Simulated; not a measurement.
## SrZrO3 (model cell, started as cubic perovskite with Zr in the octahedra): a soft mode frozen in

Which phase does SrZrO3 (model cell, started as cubic perovskite with Zr in the octahedra) fall into along its unstable mode, and how much energy does it gain?

Calculated with an electronic-structure code; DFT PBEsol, scalar-relativistic, plane waves, PAW; PAW set soft_1.

The structure was built from a prototype and need not be the compound's stable phase.

## (1) The structure

It takes space group Pm-3m (No. 221, cubic). The conventional cell has a = 4.130 Å, b = 4.130 Å, c = 4.130 Å, α = 90.00°, β = 90.00°, γ = 90.00°. Sr has 12 O at 2.92 Å nearest. Nearest to Zr lie 6 O at 2.06 Å. Nearest to O lie 2 Zr at 2.06 Å and 4 Sr at 2.92 Å. Farther neighbours and most contacts between anions are not listed.

## (2) Response at finite wavevector

The cell comes from relaxations at this level that are not shown. Stability and thermal properties need the whole zone. Linear response on a 4×4×4 q mesh gives force constants as far as a supercell of that size would, and the tensors from the zone-centre run are typed in so that the long-range dipole term is interpolated apart.

input.yaml

```yaml
crystal:
  lattice:
    - [4.1298466918, 0.0, 0.0]
    - [0.0, 4.1298466918, 0.0]
    - [0.0, 0.0, 4.1298466918]
  atoms:
    - { symbol: Sr, position: [0.0, 0.0, 0.0] }
    - { symbol: Zr, position: [0.5, 0.5, 0.5] }
    - { symbol: O, position: [0.5, 0.5, 0.0] }
    - { symbol: O, position: [0.5, 0.0, 0.5] }
    - { symbol: O, position: [0.0, 0.5, 0.5] }
kpoints:
  mp_grid: { grid: [8, 8, 8] }
hamiltonian:
  xc: pbesol
  pseudopotentials: { kind: paw, paw: { folder: soft_1 }, xc_functional: pbe }
scf:
  occupations: { method: fixed }
output:
  eigenvalues: true
phonons:
  method: dfpt
  qmesh: [4, 4, 4]
  temperatures: { t_max: 1000, t_step: 50 }
  qpath:
    path:
      - [[0.0, 0.0, 0.0], [0.0, 0.5, 0.0], [0.5, 0.5, 0.0], [0.0, 0.0, 0.0], [0.5, 0.5, 0.5], [0.0, 0.5, 0.0]]
      - [[0.5, 0.5, 0.5], [0.5, 0.5, 0.0]]
    npoints: 10
  non_analytic_term:
    high_frequency_dielectric_tensor: [[4.6311, 0.0, 0.0], [0.0, 4.6311, 0.0], [0.0, 0.0, 4.6311]]
    born_effective_charges:
      - { species: Sr, tensor: [[2.5774, 0.0, 0.0], [0.0, 2.5774, 0.0], [0.0, 0.0, 2.5774]] }
      - { species: Zr, tensor: [[6.0041, 0.0, 0.0], [0.0, 6.0041, 0.0], [0.0, 0.0, 6.0041]] }
      - { species: O, tensor: [[-1.8583, 0.0, 0.0], [0.0, -1.8583, 0.0], [0.0, 0.0, -4.8648]] }
      - { species: O, tensor: [[-1.8583, 0.0, 0.0], [0.0, -4.8648, 0.0], [0.0, 0.0, -1.8583]] }
      - { species: O, tensor: [[-4.8648, 0.0, 0.0], [0.0, -1.8583, 0.0], [0.0, 0.0, -1.8583]] }
    source: "zone-centre run at this cell"
```

Run with:

```
dft run input.yaml --threads 4 --pin off --max-ram 16384MiB --backend cpu --events-out ev --progress --plain --runs-dir out
```

Numbers of over 12 decimals in the logs are rounded to 6 here.

What it wrote:

```text
Engine: dft, aarch64-unknown-linux-gnu
Pseudopotentials: kind: paw
Pseudopotential: Sr, paw, valence charge 10, recommended cutoff 420 eV (normal), soft_1/Sr.paw
Pseudopotential: Zr, paw, valence charge 12, recommended cutoff 420 eV (normal), soft_1/Zr.paw
Pseudopotential: O, paw, valence charge 6, recommended cutoff 420 eV (normal), soft_1/O.paw
Functional definition: PBEsol
  exchange = pbesol_x
  correlation = pbesol_c
Crystal: 5 atoms, lattice volume = 70.437 Å³
Basis set: ecut = 420 eV, 1357 PW (Γ), exchange–correlation on 60×60×60 points (8 copies of the dense FFT grid, shifted against one another)
Bands: 25, of which v1, the nominal top of the filled ones, is band 20 counted from 1 (19 counted from 0)
Symmetry: 48 space group operations
k-points: 35 of 512
Non-local potential: Sr, projectors of the file, l = 0: 3, l = 1: 2, l = 2: 2
Non-local potential: Zr, projectors of the file, l = 0: 3, l = 1: 2, l = 2: 2, l = 3: 1
Non-local potential: O, projectors of the file, l = 0: 2, l = 1: 2, l = 2: 1
PAW form: soft (Blöchl's): semilocal exchange-correlation on the pseudo side does not see the compensation charge
PAW frozen core: Sr, regenerated for the run's functional, and the local potential with it (the file was generated under x = pbe(κ = 0.804, μ = 0.219515), c = pbe(β = 0.066725))
PAW frozen core: Zr, regenerated for the run's functional, and the local potential with it (the file was generated under x = pbe(κ = 0.804, μ = 0.219515), c = pbe(β = 0.066725))
PAW frozen core: O, regenerated for the run's functional, and the local potential with it (the file was generated under x = pbe(κ = 0.804, μ = 0.219515), c = pbe(β = 0.066725))
PAW one-centre angular grid: Sr, 110 points (default); XC on 64 Gauss nodes
PAW one-centre angular grid: Zr, 590 points (default); XC on 64 Gauss nodes
PAW one-centre angular grid: O, 110 points (default); XC on 64 Gauss nodes
Initial density: superposition of atomic densities (chi_scale 0.1, normalization cell, long waves kept (reshape's long-wave potential 0.00 eV rms))
Initial wavefunctions: pseudopotential atomic-orbital guess
Functional: x = pbesol(κ = 0.804, μ = 0.123457), c = pbesol(β = 0.046)
SCF iter   1: F=—  HF=-9312.569570 eV  |F-HF|=—  |Δ(HF+E_count)|=         —  Δρ=5.72e-2  dr2=1.54e0  ethr=3.10e-3  ⟨swp⟩=5.6  Hψ=4092  notcnv=0  defer=76
preconditioner: auto → Resta (q_TF=auto, 2.483 Å⁻¹)  ε∞=3.7  [insulator: Δε(μ)=2.670 eV  Ē_g=16.218 eV  n_scr=18 (ndim 8)  ℏωp=26.5 eV  f_vac=0.000  ε∞_Penn≈3.7]
SCF iter   2: F=—  HF=-9312.370894 eV  |F-HF|=—  |Δ(HF+E_count)|=   1.99e-1  Δρ=2.55e-2  dr2=4.20e-1  ethr=3.10e-3  ⟨swp⟩=3.1  Hψ=1828  notcnv=0  defer=84
SCF iter   3: F=—  HF=-9312.351373 eV  |F-HF|=—  |Δ(HF+E_count)|=   1.95e-2  Δρ=1.37e-2  dr2=8.99e-2  ethr=1.05e-3  ⟨swp⟩=2.5  Hψ=1440  notcnv=0  defer=91
SCF iter   4: F=—  HF=-9312.357301 eV  |F-HF|=—  |Δ(HF+E_count)|=   5.93e-3  Δρ=2.67e-3  dr2=3.30e-3  ethr=2.25e-4  ⟨swp⟩=2.6  Hψ=1594  notcnv=0  defer=95
SCF iter   5: F=—  HF=-9312.359463 eV  |F-HF|=—  |Δ(HF+E_count)|=   2.16e-3  Δρ=2.93e-4  dr2=5.13e-5  ethr=8.25e-6  ⟨swp⟩=2.5  Hψ=1611  notcnv=0  defer=97
SCF iter   6: F=—  HF=-9312.359524 eV  |F-HF|=—  |Δ(HF+E_count)|=   6.04e-5  Δρ=7.41e-5  dr2=5.62e-6  ethr=1.28e-7  ⟨swp⟩=2.2  Hψ=1498  notcnv=0  defer=91
SCF iter   7: F=—  HF=-9312.359529 eV  |F-HF|=—  |Δ(HF+E_count)|=   5.62e-6  Δρ=1.77e-5  dr2=2.63e-7  ethr=1.41e-8  ⟨swp⟩=2.2  Hψ=1342  notcnv=0  defer=82
SCF iter   8: F=—  HF=-9312.359530 eV  |F-HF|=—  |Δ(HF+E_count)|=   5.54e-7  Δρ=2.40e-6  dr2=2.84e-9  ethr=6.58e-10  ⟨swp⟩=2.2  Hψ=1428  notcnv=0  defer=68
SCF iter   9: F=—  HF=-9312.359530 eV  |F-HF|=—  |Δ(HF+E_count)|=   2.72e-9  Δρ=4.13e-7  dr2=1.05e-10  ethr=7.09e-12  ⟨swp⟩=2.3  Hψ=1555  notcnv=0  defer=68
SCF iter  10: F=-9312.359530 eV  HF=-9312.359530 eV  |F-HF|=1.82e-12  |Δ(HF+E_count)|=  3.09e-11  Δρ=5.50e-8  dr2=1.35e-12  ethr=1.00e-12  ⟨swp⟩=15.5  Hψ=6608  notcnv=0
SCF 1 converged in 10 iterations: F = -9312.359530 eV  dr2 = 1.35e-12
  greatest PAW one-centre occupation: 0.997 electrons in one spin orbital (limit 2), on the Zr atom at site 1 (counted from 0), in its partial waves of l = 0
NSCF: frozen V_eff on 35 k-points
NSCF: frozen V_eff on 125 k-points
DFPT response loops at q = (0, 0, 0) (fractional): preconditioner auto → none (the input reference at scf.mixing.eps_inf says where Resta's filter doesn't serve); β = 0.50; Broyden in place of MSR1
NSCF: frozen V_eff on 400 k-points
DFPT response loops at q = (0, 0, 0.25) (fractional): preconditioner auto → Resta (q_TF=auto, 2.483 Å⁻¹)  ε∞=4.3 (no band partly filled); β = 1.00, the filter's whole step (`scf.mixing.beta` (0.50) is not read by the response loops at its default; to damp them type it under 1.00, their step now; it binds the ground state too); Broyden in place of MSR1
NSCF: frozen V_eff on 250 k-points
DFPT response loops at q = (0, 0, -0.5) (fractional): mixed as the last ones told, above
NSCF: frozen V_eff on 640 k-points
DFPT response loops at q = (0, 0.25, 0.25) (fractional): mixed as the last ones told, above
NSCF: frozen V_eff on 400 k-points
DFPT response loops at q = (0, 0.25, -0.5) (fractional): mixed as the last ones told, above
NSCF: frozen V_eff on 250 k-points
DFPT response loops at q = (0, -0.5, -0.5) (fractional): mixed as the last ones told, above
NSCF: frozen V_eff on 1024 k-points
DFPT response loops at q = (0.25, 0.25, 0.25) (fractional): preconditioner auto → none (the input reference at scf.mixing.eps_inf says where Resta's filter doesn't serve); β = 0.50; Broyden in place of MSR1
NSCF: frozen V_eff on 640 k-points
DFPT response loops at q = (0.25, 0.25, -0.5) (fractional): preconditioner auto → Resta (q_TF=auto, 2.483 Å⁻¹)  ε∞=4.3 (no band partly filled); β = 1.00, the filter's whole step (`scf.mixing.beta` (0.50) is not read by the response loops at its default; to damp them type it under 1.00, their step now; it binds the ground state too); Broyden in place of MSR1
NSCF: frozen V_eff on 400 k-points
DFPT response loops at q = (0.25, -0.5, -0.5) (fractional): mixed as the last ones told, above
NSCF: frozen V_eff on 250 k-points
DFPT response loops at q = (-0.5, -0.5, -0.5) (fractional): preconditioner auto → none (the input reference at scf.mixing.eps_inf says where Resta's filter doesn't serve); β = 0.50; Broyden in place of MSR1
SCF converged after 10 iterations
Free energy (F): -9312.359530 eV
Harris-Foulkes:  -9312.359530 eV  (|F-HF|=1.82e-12)
Internal energy: -9312.359530 eV  (E = F + TS)
E sigma→0 (E₀):  -9312.359530 eV
Fermi energy:    9.033473 eV
--- Per-component energies (eV) ---
  E_band       = -169.887649
  E_kinetic    = 1056.531374
  E_local      = -2266.153362  (includes V_loc(G=0)·N_el)
  E_nonlocal   = 465.341637
  E_hartree    = 727.745161
  E_xc         = -542.580185
  E_vxc        = -613.924485  (∫ρ·V_xc dr)
  E_paw        = -6019.765130  (= ΣΔE_a)
  E_vpaw       = -267.175417  (= ΣTr[D̂ρ^β])
  E_aug_tail   = 0.002301  (compensation charges beyond the density's cutoff)
  E_ewald      = -2733.887259
  E_core_change = 0.405933  (= ΣΔE_core)
  E_smearing   = -0.000000  (= −TS)
  E_closure    = 0.000000  (closes the sum)
  Σ components = -9312.359530   (vs F -9312.359530, Δ=0.00e0)
--- Band table (eV; the first three rows and the last of 35) ---
  k-point 0: bands = [... 16 lower, 8.0039, 8.7720, 8.7720, 8.7720, 12.3463, 12.3463, 12.3463, 13.5476, ... 1 higher]
  k-point 1: bands = [... 16 lower, 7.8931, 8.2608, 8.7316, 8.7316, 12.4022, 12.7166, 12.7166, 13.8837, ... 1 higher]
  k-point 2: bands = [... 16 lower, 7.5184, 7.6487, 8.6749, 8.6749, 12.5489, 13.5882, 13.5882, 14.5580, ... 1 higher]
  k-point 34: bands = [... 16 lower, 5.5257, 9.0335, 9.0335, 9.0335, 15.1527, 15.1527, 15.1527, 16.4013, ... 1 higher]
--- Phonons (Γ-DFPT): 4 representative perturbations + reference (Σ response iterations 12) ---
  ASR residual: 1.432e-4 → 0.000e0 eV/Å²; symmetrization residual: 3.539e-6 eV/Å²
  ASR residual per site (eV/Å²): 1.43e-4 9.54e-5 8.52e-6 8.52e-6 8.52e-6
  Γ frequencies (cm⁻¹): -85.23 -85.23 -85.23 0.00 0.00 0.00 88.16 88.16 88.16 191.57 191.57 191.57 565.36 565.36 565.36
--- Phonons (arbitrary-q DFPT): 10 irreducible q on the 4×4×4 mesh ---
  q = [0.0000, 0.0000, 0.0000] (star 1, of the zone-centre solve; hermiticity 4.30e-7, symmetrization 1.31e-13): -85.23 -85.23 -85.23 0.00 0.00 0.00 88.16 88.16 88.16 191.57 191.57 191.57 565.36 565.36 565.36
  q = [0.0000, 0.0000, 0.2500] (star 6, 9 solved perturbations in 1560 linear systems a pass and spin channel, the states on 200 of 512 k-point pairs; hermiticity 2.25e-7, symmetrization 3.14e-14): -52.56 -52.56 48.22 48.22 112.58 122.35 146.43 146.43 171.10 197.92 197.92 373.92 561.50 561.50 771.99
  q = [0.0000, 0.0000, -0.5000] (star 3, 9 solved perturbations in 975 linear systems a pass and spin channel, the states on 125 of 512 k-point pairs; hermiticity 1.99e-7, symmetrization 3.16e-14): 30.71 30.71 56.56 56.56 138.10 146.28 162.51 162.51 209.82 226.49 226.49 407.61 557.25 557.25 779.25
  q = [0.0000, 0.2500, 0.2500] (star 12, 9 solved perturbations in 2460 linear systems a pass and spin channel, the states on 320 of 512 k-point pairs; hermiticity 2.69e-7, symmetrization 1.94e-14): -87.77 -39.38 10.00 72.88 108.41 138.79 160.29 175.50 199.61 245.05 283.61 374.70 557.71 594.31 792.99
  q = [0.0000, 0.2500, -0.5000] (star 12, 15 solved perturbations on 200 of 512 k-point pairs; hermiticity 2.01e-7, symmetrization 9.04e-15): -106.77 -8.90 31.55 46.87 121.82 149.25 184.78 188.00 226.26 288.84 308.04 396.36 553.53 599.05 803.87
  q = [0.0000, -0.5000, -0.5000] (star 3, 9 solved perturbations in 975 linear systems a pass and spin channel, the states on 125 of 512 k-point pairs; hermiticity 1.91e-7, symmetrization 1.89e-14): -171.50 -53.70 -53.70 58.62 135.82 179.97 179.97 226.07 226.07 356.69 356.69 372.49 549.43 612.54 821.64
  q = [0.2500, 0.2500, 0.2500] (star 8, 4 solved perturbations in 1376 linear systems a pass and spin channel, the states on 512 of 512 k-point pairs; hermiticity 2.02e-7, symmetrization 4.08e-14): -97.77 -73.10 -73.10 54.03 54.03 72.18 224.62 235.12 235.12 294.82 294.82 371.70 589.79 589.79 811.82
  q = [0.2500, 0.2500, -0.5000] (star 12, 9 solved perturbations in 2460 linear systems a pass and spin channel, the states on 320 of 512 k-point pairs; hermiticity 1.87e-7, symmetrization 4.49e-14): -125.11 -90.98 -69.31 44.51 46.26 75.33 227.75 244.50 293.73 313.06 314.71 385.35 585.17 599.11 823.36
  q = [0.2500, -0.5000, -0.5000] (star 6, 9 solved perturbations in 1560 linear systems a pass and spin channel, the states on 200 of 512 k-point pairs; hermiticity 1.69e-7, symmetrization 6.84e-15): -177.15 -112.74 -112.74 56.65 56.65 58.90 241.33 293.71 293.71 353.15 353.15 362.42 586.18 607.27 837.78
  q = [-0.5000, -0.5000, -0.5000] (star 1, 4 solved perturbations in 350 linear systems a pass and spin channel, the states on 125 of 512 k-point pairs; hermiticity 8.18e-8, symmetrization 3.48e-14): -182.74 -182.74 -182.74 55.62 55.62 55.62 317.63 317.63 317.63 351.93 351.93 351.93 601.90 601.90 850.54
  sum rule: each row above includes the acoustic sum rule's correction from the zone centre's row sums; it moved no ω² by more than (0.67 cm⁻¹)²
  mesh force constants: q→R imaginary residual 1.35e-18; ASR residual 1.432e-4 → 0.000e0 eV/Å²; symmetrization residual 2.132e-14 eV/Å²
  interpolated dispersion: 63 rows × 15 modes
  density of states and harmonic sums: on the 16×16×16 q-mesh, interpolated from the force constants of a 4×4×4 supercell (with the dipole–dipole term of supplied tensors)
  largest difference from the sums on the solved wave vectors: F 2.67e-3 eV, S 1.34e-5 and C_V 9.10e-6 eV/K
  zero-point energy: 0.238334 eV/cell   skipped modes (ω ≤ 0): 386, of them read as no rigid motion or as one in doubt: 383 (2.330e0 modes/cell left out, lowest -182.74 cm⁻¹)   left out of the sums: 1.55e-1 of the cell's modes: C_V's classical limit lies that fraction below 3 k_B per atom; for a crystal, a wire or a layer, F and S can be off by more, and a phonons.interpolated_qmesh denser along its periods is the remedy for the sampling
```

Elapsed: 12 min, on 4 threads of Arm Neoverse V1, shared host; peak memory 2.2 GiB.

Numbers from this step:

```yaml
gap_on_the_k_mesh: 3.313 eV
volume_per_atom: 14.09 Å³
sum_rule_residual_before_enforcement: 1.43e-4 eV/Å²
lowest_frequency_on_the_path: -182.7 cm⁻¹
point_group: m-3m
highest_frequency_on_the_path_or_at_a_solved_wavevector: 850.5 cm⁻¹
highest_optical_mode_at_the_zone_centre_no_lo_to_term: 565.4 cm⁻¹
lowest_optical_zone_centre_mode: -85.23 cm⁻¹
lowest_mode_on_the_q_mesh_acoustic_modes_at_gamma_apart: -182.7 cm⁻¹
```

Frequencies (cm⁻¹) solved at each irreducible wavevector; negative means imaginary. Frequencies by wavevector, by row:

```
q in reciprocal lattice units  star  mode 1  mode 2  mode 3  mode 4  mode 13  mode 14  mode 15
                        0 0 0     1   -85.2   -85.2   -85.2       0    565.4    565.4    565.4
                     0 0 0.25     6   -52.6   -52.6    48.2    48.2    561.5    561.5      772
                     0 0 -0.5     3    30.7    30.7    56.6    56.6    557.2    557.2    779.2
                  0 0.25 0.25    12   -87.8   -39.4      10    72.9    557.7    594.3      793
                  0 0.25 -0.5    12  -106.8    -8.9    31.6    46.9    553.5      599    803.9
                  0 -0.5 -0.5     3  -171.5   -53.7   -53.7    58.6    549.4    612.5    821.6
               0.25 0.25 0.25     8   -97.8   -73.1   -73.1      54    589.8    589.8    811.8
               0.25 0.25 -0.5    12  -125.1     -91   -69.3    44.5    585.2    599.1    823.4
               0.25 -0.5 -0.5     6  -177.2  -112.7  -112.7    56.6    586.2    607.3    837.8
               -0.5 -0.5 -0.5     1  -182.7  -182.7  -182.7    55.6    601.9    601.9    850.5
```

Interpolated from a 4×4×4 q mesh, with the LO-TO term (at Γ the limit along the path; where Γ stands inside the path, tables give the limit on arrival). The phonon branches at the labelled points (cm⁻¹):

```csv
point,branch 1,branch 2,branch 3,branch 4,branch 12,branch 13,branch 14,branch 15
Γ,-85,-85,0,0,343,565,565,760
halfway,-53,-53,48,48,374,562,562,772
X,31,31,57,57,408,557,557,779
halfway,-107,-9,32,47,396,554,599,804
M,-172,-54,-54,59,372,549,612,822
halfway,-88,-39,10,73,375,558,594,793
Γ,-85,-85,0,0,343,565,565,760
halfway,-98,-73,-73,54,372,590,590,812
R,-183,-183,-183,56,352,602,602,850
halfway,-125,-91,-69,44,385,585,599,823
X,31,31,57,57,408,557,557,779
jump to R,-183,-183,-183,56,352,602,602,850
halfway,-177,-113,-113,57,362,586,607,838
M,-172,-54,-54,59,372,549,612,822
```

Symmetry leaves 10 wavevectors to solve. The lowest mode among them, the acoustic zeros apart, lies at q = (-0.5, -0.5, -0.5) and is imaginary, 182.7i cm⁻¹, so the energy falls along it.

## (3) The mode frozen in, largest atomic shift 0 Å

The mode followed lies at q = (-0.5, -0.5, -0.5) with frequency 182.7i cm⁻¹ and is 3-fold degenerate, the softest among the wavevectors solved. At small amplitude the distorted cell has space group no. 140 by a symmetry search on the positions. The undistorted cell that holds it gives the zero of energy on the same k mesh.

System of this step: SrZrO3 (model cell, started as cubic perovskite with Zr in the octahedra). Symmetry: Pm-3m, No. 221, cubic system. The conventional cell has a = 4.130 Å, b = 4.130 Å, c = 4.130 Å, α = 90.00°, β = 90.00°, γ = 90.00°. Nearest to Sr lie 12 O at 2.92 Å. Zr has 6 O at 2.06 Å nearest. Nearest to O lie 2 Zr at 2.06 Å and 4 Sr at 2.92 Å. Farther neighbours and most contacts between anions are not listed.

input.yaml

```yaml
crystal:
  lattice:
    - [4.1298466918, 4.1298466918, 0.0]
    - [4.1298466918, 0.0, 4.1298466918]
    - [4.1298466918, 0.0, -4.1298466918]
  atoms:
    - { symbol: Sr, position: [0.0, 0.5, 0.5] }
    - { symbol: Sr, position: [0.0, 0.0, 1.0] }
    - { symbol: Zr, position: [0.5, 0.25, 0.75] }
    - { symbol: Zr, position: [0.5, 0.75, 0.25] }
    - { symbol: O, position: [0.5, 0.5, 0.5] }
    - { symbol: O, position: [0.5, 0.0, 0.0] }
    - { symbol: O, position: [0.0, 0.5, 0.0] }
    - { symbol: O, position: [0.0, 0.0, 0.5] }
    - { symbol: O, position: [0.5, 0.5, 0.0] }
    - { symbol: O, position: [0.5, 0.0, 0.5] }
kpoints:
  mp_grid: { grid: [6, 6, 6] }
hamiltonian:
  xc: pbesol
  pseudopotentials: { kind: paw, paw: { folder: soft_1 }, xc_functional: pbe }
scf:
  occupations: { method: gaussian, width: 0.02 }
output:
  forces: true
  stress: true
  eigenvalues: true
```

What it wrote:

```text
[...]
Crystal: 10 atoms, lattice volume = 140.874 Å³
Basis set: ecut = 420 eV, 2733 PW (Γ), exchange–correlation on 80×80×80 points (8 copies of the dense FFT grid, shifted against one another)
Bands: 50, of which v1, the nominal top of the filled ones, is band 40 counted from 1 (39 counted from 0)
Symmetry: 96 space group operations
[...]
k-points: 16 of 216
[...]
k-point 0: bands = [... 36 lower, 8.7720, 9.0335, 9.0335, 9.0335, 12.3464, 12.3464, 12.3464, 13.5477, ... 5 higher]
  k-point 1: bands = [... 36 lower, 8.5288, 8.8660, 8.8660, 8.9566, 12.6645, 12.6951, 12.6951, 13.9869, ... 5 higher]
  k-point 2: bands = [... 36 lower, 8.2401, 8.5041, 8.5041, 8.7529, 13.4070, 13.4070, 13.4799, 14.8630, ... 5 higher]
  k-point 15: bands = [... 36 lower, 8.0976, 8.3773, 8.5116, 8.7628, 13.3572, 14.4383, 14.9491, 14.9663, ... 5 higher]
[key lines of the parts left out:]
SCF converged after 8 iterations
Free energy (F): -18624.719160 eV
Fermi energy:    10.689932 eV
P = ⅓ Tr σ = 0.0050 GPa (0.050 kbar)
```

Run time: 2.2 s. Hardware: 4 threads; peak memory 0.51 GiB.

Numbers from this step:

```yaml
pressure: 0.005029 GPa
energy_from_the_undistorted_cell: 0 meV/atom
```

At this level the gap is 3.31 eV on the k-mesh of the self-consistent run, which can miss the band edges.

(Part 1 of 3 ends here.)

[Logs are printed without paths, hosts, clocks, repeated set-up lines and the standing remarks that a program may print on its own settings, such as how far it seeks lower states.]

[Hosts, paths, dates, database ids (printed as entryN), source tags and the programs' standing remarks are cut or masked in the printed files.]
